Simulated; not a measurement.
# P_C (+1) in a 54-atom cell of SiC (F-43m), part 2 of 2

Aim: the structure, spin and electronic states of P_C in SiC (F-43m) with charge +1. The model is a cell of 54 host atoms with 1 C taken out and 1 P put in.

Plane-wave PAW DFT, r2SCAN, HSE06 and PBE0; relaxation and single points of a defect supercell at fixed charge in a uniform background.

So far: Set-up; Relaxation, r2SCAN.

In doubt: a hybrid run on one k-point (step 3), which bears on gaps, levels and energies.

**3. Geometry, HSE06**

Level of this step: plane-wave PAW DFT, HSE06; relaxation of all atoms of a supercell at fixed charge in a uniform background; PAW set soft_1.

A change of functional changes the forces, most of all where a carrier localises, so the structure is relaxed again under HSE06.

The sampling is now one point at (¼, ¼, ¼).

Input file qp1.hrelax/input.yaml:

```yaml
crystal:
  checkpoint: "../qp1.relax.run"
  host: checkpoint
total_charge: 1
basis:
  ecutwfc: 420
  xc_grid: 2
hamiltonian:
  xc: hse06
  pseudopotentials: { kind: paw, paw: { folder: soft_1 } }
kpoints:
  mp_grid: { grid: [1, 1, 1], shift: [0.25, 0.25, 0.25] }
scf:
  occupations: { method: fixed }
  max_iter: 100
output:
  forces: true
  charged_corrections:
    epsilon: 7.06
    static_epsilon: 10.43
    defect_position: [0.416667, 0.416667, 0.416667]
relax:
  f_tol: 0.03
  max_steps: 40
  escape_saddle: false
checkpoint:
  write: "../qp1.hrelax.run"
  compress: false
  write_wavefunctions: true
  write_every: 100000
```

On the command line:

```
$ dft run input.yaml --threads 8 --pin off --max-ram 18841MiB --backend cpu --events-out ev --progress --plain --runs-dir out
```

Numbers of over 12 decimals in the logs are rounded to 6 here.

Log:

```text
[...]
Warning: kpoints.mp_grid.shift: disabling space-group detection — at a shift other than 0 and half a step a hybrid functional's run that is held to the crystal's symmetry can end above its lowest state, and by default nothing tells of it, so the full k-mesh [...]
crystal.checkpoint: the structure is that of <dir>, a `relax` run, at its step 5: its result, under r2scan at a charge of 1 e; 54 atoms read, 0 with a starting moment; this deck's functional is hse06; no density is read with it (checkpoint.read); [...]
exact exchange: scf.exx.singularity resolves to wigner_seitz, which cuts the screened interaction at the faces of the exchange supercell's Wigner-Seitz cell, so that each pair interacts once, at the shortest of its separations (the periodic images that this [...]
[...]
davidson cushion auto → on  (no smearing: the cushion is to keep the highest requested band from converging to the state above it; pin scf.eigensolver.cushion to override)
Crystal: 54 atoms, lattice volume = 558.142 Å³
Basis set: ecut = 420 eV, 10969 PW (Γ), exchange–correlation on 128×128×128 points (8 copies of the dense FFT grid, shifted against one another)
Bands: 162, of which v1, the nominal top of the filled ones, is band 108 counted from 1 (107 counted from 0)
Symmetry: 1 space group operations
k-points: 1
[...]
SCF iter   1: F=—  HF=-24504.430297 eV  |F-HF|=—  |Δ(HF+E_count)|=         —  Δρ=1.44e-1  dr2=1.42e2  ethr=1.00e-1  ⟨swp⟩=6.0  Hψ=648  notcnv=0
[...]
SCF iter  12: F=-24460.071023 eV  HF=-24460.071023 eV  |F-HF|=3.03e-8  |Δ(HF+E_count)|=   6.23e-8  Δρ=2.61e-6  dr2=5.67e-8  ethr=4.02e-10  ⟨swp⟩=4.0  Hψ=413  notcnv=0
SCF 1 converged in 12 iterations: F = -24460.071023 eV  dr2 = 5.67e-8
[...]
Exchange kernel: α = 0.2500, screened, ω = 0.2079 Å⁻¹, Wigner–Seitz truncation, v(0) = 810.4318 eV·Å³, q-mesh 1×1×1, nearest image of the exchange supercell L = 9.24 Å, pair-density grid 36×36×36, without the augmentation charges, whose exchange is taken in [...]
Frozen-core exchange: fock
[...]
SCF iter   8: F=-24478.316368 eV  HF=-24478.316369 eV  |F-HF|=1.12e-6  |Δ(HF+E_count)|=   1.45e-5  Δρ=9.34e-6  dr2=2.67e-6  ethr=1.19e-8  ⟨swp⟩=4.0  Hψ=465  notcnv=0
SCF 2 stopped early in 8 iterations: F = -24478.316368 eV  dr2 = 2.67e-6
  Residual-converged pass: ⟨swp⟩=4.0  Hψ=418  notcnv=0  max |occ|·‖R‖ = 6.3e-6 eV (tolerance 6.7e-6 eV)  dr2=2.65e-6  dr2_onsite=1.12e-8  max |Δocc| = 0.0e0
hybrid outer 1: dexx = +7.019e-2 eV, tail = 2.45e-5 eV
SCF iter   1: F=—  HF=-24478.315985 eV  |F-HF|=—  |Δ(HF+E_count)|=         —  Δρ=1.29e-5  dr2=1.36e-6  ethr=5.68e-8  ⟨swp⟩=4.0  Hψ=380  notcnv=0
SCF iter   2: F=-24478.315985 eV  HF=-24478.315985 eV  |F-HF|=8.29e-10  |Δ(HF+E_count)|=   1.09e-7  Δρ=4.43e-6  dr2=7.46e-8  ethr=5.24e-10  ⟨swp⟩=5.0  Hψ=636  notcnv=0
SCF 3 converged in 2 iterations: F = -24478.315985 eV  dr2 = 7.46e-8
[...]
hybrid outer 2: dexx = +2.903e-7 eV, tail = 1.57e-7 eV, Δε = 4.77e-4 eV (about 4.80e-5 eV left of the loop's levels), ΔF = 1.06e-3 eV/Å (tail 6.06e-4)
relax step   1: F+E_penalty+E_count = -24478.31598509 eV  Δ(F+E_penalty+E_count) = +0.000e0 eV  max|allowed force component| = 1.472e-1 eV/Å  Δτ_max = 0.0000 Å  (22 SCF iters, accepted)
[...]
relax step   2: F+E_penalty+E_count = -24478.32276436 eV  Δ(F+E_penalty+E_count) = -6.779e-3 eV  max|allowed force component| = 7.943e-2 eV/Å  Δτ_max = 0.0095 Å  (9 SCF iters, dr2 threshold 1.35e-6 eV, accepted)
[...]
relax step   3: F+E_penalty+E_count = -24478.32614970 eV  Δ(F+E_penalty+E_count) = -3.385e-3 eV  max|allowed force component| = 1.858e-2 eV/Å  Δτ_max = 0.0029 Å  (11 SCF iters, accepted)
hybrid SCF converged: 2 outer / 11 inner (+0 warm-up), last move |dexx| = 9.91e-9 eV, tail = 7.49e-9 eV
Stability not checked: this state was not tested for a lower state beside it, because the functional holds exact exchange (a hybrid, or Hartree-Fock), whose exchange loop this test does not read (fock_operator; see scf.lower_state_search)
Free energy (F): -24478.326150 eV
[...]
Internal energy: -24478.326150 eV  (E = F + TS)
E sigma→0 (E₀):  -24478.326150 eV
Fermi energy:    8.982846 eV
[...]
--- Forces (eV/Å), atoms counted from 1 ---
  atom   1  Si     0.00026935     0.00055091     0.00067517
  atom   2  C      0.00282809     0.00299311     0.00252917
  [... 19 atoms left out ...]
  atom  22  C     -0.00229526     0.00685715    -0.00214851
  [... 3 atoms left out ...]
  atom  26  C     -0.00222081    -0.00245431     0.00661769
  atom  27  Si    -0.00212719    -0.00233996    -0.00210621
  atom  28  P     -0.00309297    -0.00300317    -0.00356694
  atom  29  Si    -0.00423355    -0.00454104    -0.01856809
  [... 2 atoms left out ...]
  atom  32  C      0.00082721     0.01039742    -0.00894753
  atom  33  Si    -0.00472484    -0.01827949    -0.00486089
  [... 6 atoms left out ...]
  atom  40  C      0.01089250    -0.00894882     0.00057443
  [... 3 atoms left out ...]
  atom  44  C      0.01031681     0.00060680    -0.00860976
  atom  45  Si    -0.01792591    -0.00466373    -0.00472065
  [... 9 atoms left out ...]
  max |Σ_I F_I| component: 6.40e-4 eV/Å
--- Charged-cell corrections in eV (Makov–Payne, q = +1.000 e, ε = 10.430) ---
[...]
E_corr1          = +0.242156  (monopole, q²α_M/2εL)
[...]
--- Band table (eV) ---
[...]
guard bands above this table: 15 of the run's 162 bands. The solve was not asked for them (output.publish_guard_bands: true or output.eigenvalues: true publishes all)
--- Relaxed structure (3 steps of the walk, 3 accepted, 0 SCFs on fresh bases) ---
  F+E_penalty+E_count = -24478.32614970 eV   max|allowed force component| = 1.858e-2 eV/Å
  atoms:
    - { symbol: Si, position: [-0.000431, 1.6974303847365295e-5, 0.000149] }
    - { symbol: C, position: [0.083190, 0.083639, 0.083768] }
    [... 19 atoms left out ...]
    - { symbol: C, position: [0.416672, 0.079783, 0.417251] }
    [... 3 atoms left out ...]
    - { symbol: C, position: [0.416674, 0.417119, 0.079915] }
    - { symbol: Si, position: [0.322039, 0.322486, 0.322618] }
    - { symbol: P, position: [0.416076, 0.416524, 0.416648] }
    - { symbol: Si, position: [0.322640, 0.323085, 0.698297] }
    [... 2 atoms left out ...]
    - { symbol: C, position: [0.416837, 0.753773, 0.080006] }
    - { symbol: Si, position: [0.322638, 0.698172, 0.323215] }
    [... 6 atoms left out ...]
    - { symbol: C, position: [0.753329, 0.079875, 0.417411] }
    [... 3 atoms left out ...]
    - { symbol: C, position: [0.753326, 0.417282, 0.080007] }
    - { symbol: Si, position: [0.697724, 0.323084, 0.323214] }
    [... 9 atoms left out ...]
```

It took 78 s on 8 threads of Arm Neoverse V1, shared host; peak memory 1.2 GiB; 9.5 min of CPU time.

The steps of the relaxation:

| step | energy less that of the first step (eV) | largest force component (eV/Å) |
| --- | --- | --- |
| 1 | 0.0000 | 0.1472 |
| 2 | -0.0068 | 0.0794 |
| 3 | -0.0102 | 0.0186 |

The atoms that moved most (Å):

| atom | dx | dy | dz | length |
| --- | --- | --- | --- | --- |
| Si27 | -0.007 | -0.007 | -0.007 | 0.011 |
| P28 | -0.004 | -0.004 | -0.004 | 0.007 |
| Si19 | -0.004 | -0.003 | -0.003 | 0.005 |
| Si7 | -0.003 | -0.004 | -0.003 | 0.005 |
| C16 | 0.002 | 0.002 | 0.004 | 0.005 |
| Si3 | -0.003 | -0.003 | -0.004 | 0.005 |
| C12 | 0.002 | 0.004 | 0.002 | 0.005 |
| C32 | 0.004 | 0.002 | 0.002 | 0.005 |

The largest force component ends at 0.0186 eV/Å, within the tolerance of 0.03 eV/Å. The energy fell by 0.01 eV.

Neighbours of P28 at the end:

| atom | distance (Å) |
| --- | --- |
| Si33 | 2.125 |
| Si45 | 2.125 |
| Si29 | 2.125 |
| Si27 | 2.129 |
| C26 | 3.106 |
| C10 | 3.107 |
| C22 | 3.107 |
| C44 | 3.114 |
| C32 | 3.114 |
| C16 | 3.114 |
| C40 | 3.114 |
| C12 | 3.114 |
| C24 | 3.114 |
| C46 | 3.122 |
| C34 | 3.122 |
| C30 | 3.122 |

**4. Levels and charges at this geometry**

The relaxed structure is kept and the sampling changed to a 2×2×2 shifted mesh. This run also reports how far each state near the gap is spread.

The sampling is now a 2×2×2 shifted mesh.

Input file qp1.hyb/input.yaml:

```yaml
crystal:
  checkpoint: "../qp1.hrelax.run"
  host: checkpoint
total_charge: 1
basis:
  ecutwfc: 420
  xc_grid: 2
hamiltonian:
  xc: hse06
  pseudopotentials: { kind: paw, paw: { folder: soft_1 } }
kpoints:
  mp_grid: { grid: [2, 2, 2], shift: [0.5, 0.5, 0.5] }
scf:
  occupations: { method: fixed }
  max_iter: 100
output:
  forces: true
  charged_corrections:
    epsilon: 7.06
    static_epsilon: 10.43
    defect_position: [0.416667, 0.416667, 0.416667]
  eigenvalues: true
  eigenstates: { localisation: true }
  populations: true
checkpoint:
  read: "../qp1.hrelax.run"
  write: "../qp1.hyb.run"
  compress: false
  write_wavefunctions: false
  write_every: 100000
```

Log:

```text
[...]
Warning: the atoms were moved onto the symmetric positions of the space group found under crystal.symmetry.tolerance 1.0e-5 (fractional; [...]
Warning: checkpoint.read: the run can stay near the saved state's solution: 33 site(s) moved relative to the saved geometry (max |Δs| = 4.026e-6 fractional); [...]
[...]
Crystal: 54 atoms, lattice volume = 558.142 Å³
Basis set: ecut = 420 eV, 10969 PW (Γ), exchange–correlation on 128×128×128 points (8 copies of the dense FFT grid, shifted against one another)
Bands: 162, of which v1, the nominal top of the filled ones, is band 108 counted from 1 (107 counted from 0)
Symmetry: 6 space group operations
[...]
k-points: 2 of 8 (time reversal used)
[...]
SCF iter   5: F=-24466.771899 eV  HF=-24466.771964 eV  |F-HF|=6.46e-5  |Δ(HF+E_count)|=   2.94e-3  Δρ=1.03e-4  dr2=9.93e-5  ethr=4.38e-8  ⟨swp⟩=5.0  Hψ=1907  notcnv=0
SCF 1 stopped early in 5 iterations: F = -24466.771899 eV  dr2 = 9.93e-5
[...]
[... 3 atoms left out ...]
  atom  44  C     -0.04432883    -0.14557464    -0.09009859
  atom  45  Si     0.02275889     0.08088619     0.08088619
  [... 9 atoms left out ...]
  max |Σ_I F_I| component: 1.94e-5 eV/Å
--- Charged-cell corrections in eV (Makov–Payne, q = +1.000 e, ε = 7.060 of the electrons, 10.430 with the ions) ---
[...]
E_corr1          = +0.357746  (monopole, q²α_M/2εL)
  F Makov-Payne    = n/a  (the rows are of the electrons' constant alone; dft place-levels tells what screens the charge)
[...]
--- Band table (eV) ---
[...]
--- Löwdin populations: 54 sites ---
  site symbol       q [e]
     0     Si      2.9526
     1      C      4.9510
  [... 7 atoms left out ...]
     9      C      4.9503
  [... 11 atoms left out ...]
    21      C      4.9503
  [... 3 atoms left out ...]
    25      C      4.9503
    26     Si      3.0725
    27      P      5.0272
    28     Si      3.0763
  [... 3 atoms left out ...]
    32     Si      3.0763
  [... 6 atoms left out ...]
    39      C      4.9514
  [... 3 atoms left out ...]
    43      C      4.9514
    44     Si      3.0763
  [... 9 atoms left out ...]
  spilling = 0.010116 (of n_electrons = 216.000000)
[key lines of the parts left out:]
Free energy (F): -24484.548129 eV
Fermi energy:    8.981838 eV
```

It took 89 s on 8 threads; peak memory 4.5 GiB.

Under HSE06 at a 2×2×2 shifted mesh the largest force component on this structure is 0.15 eV/Å, so it isn't at rest in these settings.

States next to the filling edge at the first k-point, on the run's own zero (eigenstates.tsv). The participation number counts the atoms that a state is spread over, of 54; bands count from 0.

| spin | band | energy (eV) | occupation | participation | largest share on | share |
| --- | --- | --- | --- | --- | --- | --- |
| both | 102 | 8.190 | 2.00 | 34.2 | C18 | 0.07 |
| both | 103 | 8.364 | 2.00 | 33.5 | P28 | 0.07 |
| both | 104 | 8.462 | 2.00 | 34.5 | P28 | 0.07 |
| both | 105 | 8.462 | 2.00 | 34.5 | P28 | 0.07 |
| both | 106 | 8.982 | 2.00 | 37.6 | P28 | 0.06 |
| both | 107 | 8.982 | 2.00 | 37.6 | P28 | 0.06 |
| both | 108 | 12.251 | 0.00 | 46.0 | Si27 | 0.05 |
| both | 109 | 12.378 | 0.00 | 48.6 | Si33 | 0.04 |
| both | 110 | 12.378 | 0.00 | 48.6 | Si7 | 0.03 |
| both | 111 | 13.107 | 0.00 | 44.6 | P28 | 0.05 |
| both | 112 | 13.107 | 0.00 | 44.6 | P28 | 0.05 |

Under HSE06 at the first k-point of a 2×2×2 shifted mesh, the highest filled state is spread over 38 of 54 atoms, and the lowest empty one, 3.27 eV above it, is spread over 46 of 54 atoms.

Löwdin populations of the atoms near the centre, and their excess over far atoms of the same element, which can also hold differences between inequivalent host sites (the log counts sites from 0):

| atom | distance from the centre (Å) | electrons | excess |
| --- | --- | --- | --- |
| P28 | 0.01 | 5.027 | - |
| Si45 | 2.12 | 3.076 | 0.125 |
| Si33 | 2.12 | 3.076 | 0.125 |
| Si29 | 2.13 | 3.076 | 0.125 |
| Si27 | 2.13 | 3.072 | 0.122 |
| C26 | 3.11 | 4.950 | 0.003 |
| C22 | 3.11 | 4.950 | 0.003 |
| C44 | 3.11 | 4.951 | 0.004 |

**5. Single point on the relaxed structure, PBE0**

PBE0 on the same structure is run to see how far the result rests on the functional.

qp1.hyb2/input.yaml, as its differences from qp1.hyb/input.yaml of step 4:

```diff
@@ -8,3 +8,3 @@
 hamiltonian:
-  xc: hse06
+  xc: pbe0
   pseudopotentials: { kind: paw, paw: { folder: soft_1 } }
@@ -22,7 +22,5 @@
   eigenvalues: true
-  eigenstates: { localisation: true }
-  populations: true
 checkpoint:
   read: "../qp1.hrelax.run"
-  write: "../qp1.hyb.run"
+  write: "../qp1.hyb2.run"
   compress: false
```

Log:

```text
[...]
Warning: checkpoint.read: hamiltonian.xc differs: saved hse06, current pbe0; the SCF iterates under this deck's functional from the saved state
[...]
Crystal: 54 atoms, lattice volume = 558.142 Å³
Basis set: ecut = 420 eV, 10969 PW (Γ), exchange–correlation on 128×128×128 points (8 copies of the dense FFT grid, shifted against one another)
Bands: 162, of which v1, the nominal top of the filled ones, is band 108 counted from 1 (107 counted from 0)
Symmetry: 6 space group operations
[...]
k-points: 2 of 8 (time reversal used)
[...]
SCF iter   5: F=-24466.779838 eV  HF=-24466.779904 eV  |F-HF|=6.62e-5  |Δ(HF+E_count)|=   2.95e-3  Δρ=1.03e-4  dr2=1.01e-4  ethr=4.45e-8  ⟨swp⟩=5.0  Hψ=1905  notcnv=0
SCF 1 stopped early in 5 iterations: F = -24466.779838 eV  dr2 = 1.01e-4
[...]
Frozen-core exchange: fock
[...]
E sigma→0 (E₀):  -24490.945490 eV
Fermi energy:    8.605639 eV
[...]
--- Forces (eV/Å), atoms counted from 1 ---
  atom   1  Si     0.05341661     0.05341661     0.05341661
  atom   2  C     -0.05553951    -0.05553951    -0.05553951
  [... 7 atoms left out ...]
  atom  10  C      0.02881750    -0.07877739    -0.07877739
  [... 11 atoms left out ...]
  atom  22  C     -0.07877739     0.02881750    -0.07877739
  [... 3 atoms left out ...]
  atom  26  C     -0.07877739    -0.07877739     0.02881750
  atom  27  Si     0.06055326     0.06055326     0.06055326
  atom  28  P     -0.00253169    -0.00253169    -0.00253169
  atom  29  Si     0.08010140     0.08010140     0.02398884
  [... 3 atoms left out ...]
  atom  33  Si     0.08010140     0.02398884     0.08010140
  [... 6 atoms left out ...]
  atom  40  C     -0.04325862    -0.09167198    -0.14256259
  [... 3 atoms left out ...]
  atom  44  C     -0.04325862    -0.14256259    -0.09167198
  atom  45  Si     0.02398884     0.08010140     0.08010140
  [... 9 atoms left out ...]
  max |Σ_I F_I| component: 1.50e-5 eV/Å
[...]
E_corr1          = +0.357746  (monopole, q²α_M/2εL)
[...]
--- Band table (eV) ---
[...]
[key lines of the parts left out:]
Free energy (F): -24490.945490 eV
```

It took 87 s on 8 threads; peak memory 4.5 GiB; 10 min of CPU time.

Under PBE0 at a 2×2×2 shifted mesh the largest force component on this structure is 0.15 eV/Å, so it isn't at rest in these settings. Filled and empty levels lie 3.45 eV apart.

**6. Results**

```json
{"charge": "+1", "total moment": "none, the run has no spin polarisation", "energy gained in the first finished relaxation of this state as set up": "5.19 eV, from the randomly displaced start", "largest displacement from the ideal sites (HSE06)": "0.25 Å, counted against the far atoms", "neighbours of P28 (HSE06)": "Si 2.13, Si 2.13, Si 2.13, Si 2.13, C 3.11, C 3.11, C 3.11, C 3.11, C 3.11, C 3.11, C 3.11, C 3.11, C 3.11, C 3.12 Å", "move of P28 off its site": "0.01 Å", "highest filled state at the first k-point": "spread over 38 of 54 atoms", "lowest empty state at the first k-point": "3.27 eV above it, spread over 46 of 54 atoms"}
```

**Reading.** At charge +1 the cell relaxes by 5.19 eV from its start (a figure that depends in part on that start) in its first finished relaxation; after the last one (HSE06) atoms stand up to 0.25 Å from the ideal sites; at the first k-point the highest filled state is spread over 38 of 54 atoms and the lowest empty one lies 3.27 eV above it. The energy fell by 5.186 eV from the randomly displaced start; against the sites as typed, Si27 ends farthest off, by 0.24 Å, once the mean shift is taken out. Under HSE06, first to last step the energy falls by 0.010 eV; the largest move, 0.011 Å, is that of Si27. Under HSE06 at a 2×2×2 shifted mesh the largest force component on this structure is 0.15 eV/Å, so it isn't at rest in these settings. What this leaves open: the structures are those of HSE06; force components of up to 0.15 eV/Å remain in a run at the final settings.

[Logs are printed without paths, hosts, clocks, repeated set-up lines and the standing remarks that a program may print on its own settings, such as how far it seeks lower states.]

[Hosts, paths, dates, database ids (printed as entryN), source tags and the programs' standing remarks are cut or masked in the printed files.]

[A defect's name tells the site on which it was built; relaxed atoms can leave that site.]

[For some hosts the program warned that the k-mesh of the response run may be too coarse for force constants and the static dielectric constant; such warnings are not shown here.]
